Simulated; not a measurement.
# A ladder of settings on generalised stacking fault on (111) (shuffle set) of a GaAs-GaSb solid solution (48 atoms), part 2 of 2

One fixed geometry of generalised stacking fault on (111) (shuffle set) of a GaAs-GaSb solid solution (48 atoms) is solved on a ladder of settings. A setting counts as converged where the r.m.s. difference of forces stays under 1 % of the r.m.s. force.

Kohn-Sham DFT, PBE, PAW (set soft_2), plane waves.

The cell: 24 Ga, 10 Sb and 14 As. The host structure and its lattice constant were typed by rule, without a check against the phase diagram. No spin–orbit coupling is included.

So far. Step 7 (Support functions medium): Forces differ from the reference by 0.44 meV/Å r.m.s., 0.079 % of their size, well within a tolerance of 1 %; the energy by -1.5 meV/atom. Step 8 (RPW86 exchange with PBE correlation+rVV10): Forces differ from the reference by 20 meV/Å r.m.s., 3.6 % of their size; the pressure by +1.3 GPa.

### 11. Distances and neighbours

Bonds and neighbours are counted at the geometry of the runs.

Density 5.46 g/cm³, 24.96 Å³ an atom.

g(r), total and by pair (bins of 0.2 Å):

```csv
r (Å),total,Ga-Ga,Ga-As,Ga-Sb,As-As,As-Sb,Sb-Sb
2.50,5.95,0.00,12.00,11.80,0.00,0.00,0.00
2.70,0.00,0.00,0.00,0.00,0.00,0.00,0.00
2.90,0.00,0.00,0.00,0.00,0.00,0.00,0.00
3.10,0.18,0.00,0.30,0.43,0.00,0.00,0.00
3.30,0.00,0.00,0.00,0.00,0.00,0.00,0.00
3.50,0.36,0.52,0.23,0.32,0.00,0.54,0.74
3.70,0.03,0.00,0.00,0.00,0.00,0.26,0.00
3.90,0.00,0.00,0.00,0.00,0.00,0.00,0.00
4.10,6.40,12.80,0.00,0.00,13.45,13.00,11.20
4.30,0.17,0.00,0.37,0.31,0.00,0.00,0.00
4.50,0.25,0.33,0.00,0.41,0.00,0.51,0.48
4.70,0.13,0.29,0.00,0.00,0.21,0.15,0.42
4.90,4.46,0.00,9.25,8.35,0.00,0.00,0.41
5.10,0.08,0.06,0.05,0.23,0.00,0.00,0.00
5.30,0.12,0.18,0.05,0.00,0.18,0.12,0.70
5.50,0.04,0.00,0.00,0.20,0.00,0.00,0.00
5.70,0.24,0.20,0.17,0.42,0.15,0.10,0.57
5.90,1.47,2.91,0.04,0.00,2.99,3.29,1.67
6.10,0.18,0.18,0.23,0.11,0.00,0.28,0.25
6.30,2.81,0.17,5.33,5.60,0.12,0.09,0.48
6.50,0.11,0.00,0.23,0.18,0.00,0.00,0.00
6.70,0.06,0.00,0.12,0.13,0.00,0.00,0.00
6.90,0.27,0.42,0.12,0.13,0.21,0.65,0.20
7.10,4.03,7.85,0.23,0.16,8.45,7.50,7.80
7.30,0.16,0.28,0.03,0.11,0.27,0.25,0.18
7.50,1.60,0.23,3.05,2.88,0.17,0.36,0.00
7.70,0.99,0.11,1.99,1.70,0.00,0.17,0.16
7.90,0.33,0.32,0.31,0.38,0.32,0.28,0.47
```

Bonds by pair of elements; cutoffs follow the first minimum of g(r), held within bounds set by covalent radii, and pairs that aren't listed don't count as bonded (cutoffs were set anew for this text, so counts can differ from the run's own analysis):

```
pair A-B  cutoff (Å)  bonds  mean length (Å)  spread (Å)  shortest (Å)  B about A  A about B
   Ga-As        2.83     54             2.53       0.015          2.50       2.25       3.86
   Ga-Sb        3.05     39             2.55       0.082          2.50       1.62        3.9
```

How many atoms have how many bonded neighbours:

```csv
element,mean,3,4
As,3.86,2,12
Ga,3.88,3,21
Sb,3.9,1,9
```

Rings of the network by King's shortest-path rule, up to 12 atoms, one path for each pair of neighbours; H, halogens, alkali and alkaline-earth atoms are left out, and the last column divides by all other atoms, bonded or not:

| ring size (atoms) | rings | per network atom |
| --- | --- | --- |
| 6 | 84 | 1.75 |
| 10 | 4 | 0.083 |

With the cutoffs above, 86 % of As atoms have 4, 88 % of Ga atoms have 4 and 90 % of Sb atoms have 4 bonded neighbours. Rings of 6 atoms are the most common (95 % of those counted); sizes run from 6 to 10.

Local excerpt of 17 atoms (numbers count through the whole input) about Ga27, whose charge lies farthest from its element's mean; x, y, z are measured from there.

```
atom      x      y      z  distance (Å)  bonds  intrinsic-atomic-orbital charge (e)     Fx     Fy  Fz (eV/Å)
Ga27   0.00   0.00   0.00          0.00      4                                 0.03   0.28   0.10      -0.12
 As8   0.02  -2.37  -0.86          2.52      4                                -0.03  -0.04  -0.03       0.17
As24  -2.04   1.21  -0.85          2.52      4                                -0.02  -0.06   0.10       0.05
As28   0.04   0.02   2.52          2.52      4                                -0.03  -0.15  -0.09       0.14
As12   2.10   1.22  -0.85          2.57      4                                -0.03  -0.24  -0.19       0.10
Ga25  -2.03  -3.55  -0.03          4.09      4                                -0.07  -0.09  -0.04      -1.01
Ga15  -4.09   0.02  -0.02          4.09      4                                -0.07  -0.11  -0.05      -1.22
Ga41  -2.05  -1.19   3.36          4.11      4                                -0.28   1.17   0.78      -0.32
Ga29   0.02   2.40   3.35          4.12      4                                -0.07   1.00  -0.63       0.50
Ga33   2.09  -1.18   3.36          4.13      4                                -0.07  -0.98  -0.64       0.37
Ga13   2.08  -3.57  -0.01          4.13      4                                 0.02   0.06   0.01      -0.09
Ga23  -2.06   1.22  -3.38          4.13      4                                -0.17   1.30   0.32       0.87
Ga25  -2.03   3.61  -0.03          4.14      4                                -0.07  -0.09  -0.04      -1.01
 Ga7   0.03  -2.40  -3.37          4.14      4                                -0.07   1.05  -0.57       0.39
Ga13   2.08   3.59  -0.01          4.15      4                                 0.02   0.06   0.01      -0.09
Ga11   2.10   1.21  -3.39          4.17      4                                -0.07  -1.15  -0.91       0.73
Ga15   4.17   0.02  -0.02          4.17      4                                -0.07  -0.11  -0.05      -1.22
```

The column of bonds counts only the pairs Ga-As within 2.83 Å, Ga-Sb within 3.05 Å; other neighbours, such as metal atoms beside each other in a compound, aren't counted, and periodic images can show an atom twice.

### 12. Results

```yaml
free_energy_per_atom: -4658.9237 eV/atom
density: 5.46 g/cm³
pressure: 3.435 GPa
r_m_s_force_component: 0.5541 eV/Å
wall_time_of_the_7_dft_runs: 15 min
```

In words: Tightening the reference moves its forces by 0.016 % with a cutoff of 600 eV, within the tolerance. No finished run tests a denser k-mesh on its own, so convergence there is open, and in a cell without a clear gap sampling can be the largest error. Of the other numerical variants, support functions medium (0.079 %) stays within 1 % of the reference; cutoff 200 eV (15 %) and Γ point alone (28 %) lie over 1 %. Among the changes of functional, dispersion, potentials or spin set against this reference, functional r2SCAN (500 eV) moves the forces most, by 50 meV/Å r.m.s. (9.1 %). Differences between support functions and plane waves include what basis error the plane-wave run still has.

6 levels are partly filled, by over 2 % (on the run's k-points): no clear gap opens at this level. With the cutoffs above, 86 % of As atoms have 4, 88 % of Ga atoms have 4 and 90 % of Sb atoms have 4 bonded neighbours.

What to keep in mind: The geometry was built by rule, was displaced at random and isn't relaxed at this level: its force components are 0.55 eV/Å r.m.s. The pressure of 3.4 GPa belongs to a cell and atoms that aren't relaxed at this level.

Wall times in the study that this comes from, which may hold more runs than are used here (Ga12Sb5As7, 48 atoms), all on 4 threads of Arm Neoverse V2, shared host:

| run | level | k-mesh | cutoff | wall time |
| --- | --- | --- | --- | --- |
| SCF and DOS | PBE | 2×2×1 | 420 eV | 3.7 min |
| SCF and DOS (altered settings) | PBE | 1×1×1 | 420 eV | 19 s |
| SCF and DOS | r2SCAN | 2×2×1 | 500 eV | 2.6 min |
| SCF and DOS | PBE | 2×2×1 | 600 eV | 2.4 min |
| SCF and DOS (altered settings) | PBE | 2×2×1 | 200 eV | 35 s |
| SCF | PBE, medium-accuracy support functions | 2×2×1 | 420 eV | 3.9 min |
| SCF and DOS | – | 2×2×1 | 420 eV | 99 s |

[Logs are printed without paths, hosts, clocks, repeated set-up lines and the standing remarks that a program may print on its own settings, such as how far it seeks lower states.]

[Hosts, paths, dates, database ids (printed as entryN), source tags and the programs' standing remarks are cut or masked in the printed files.]
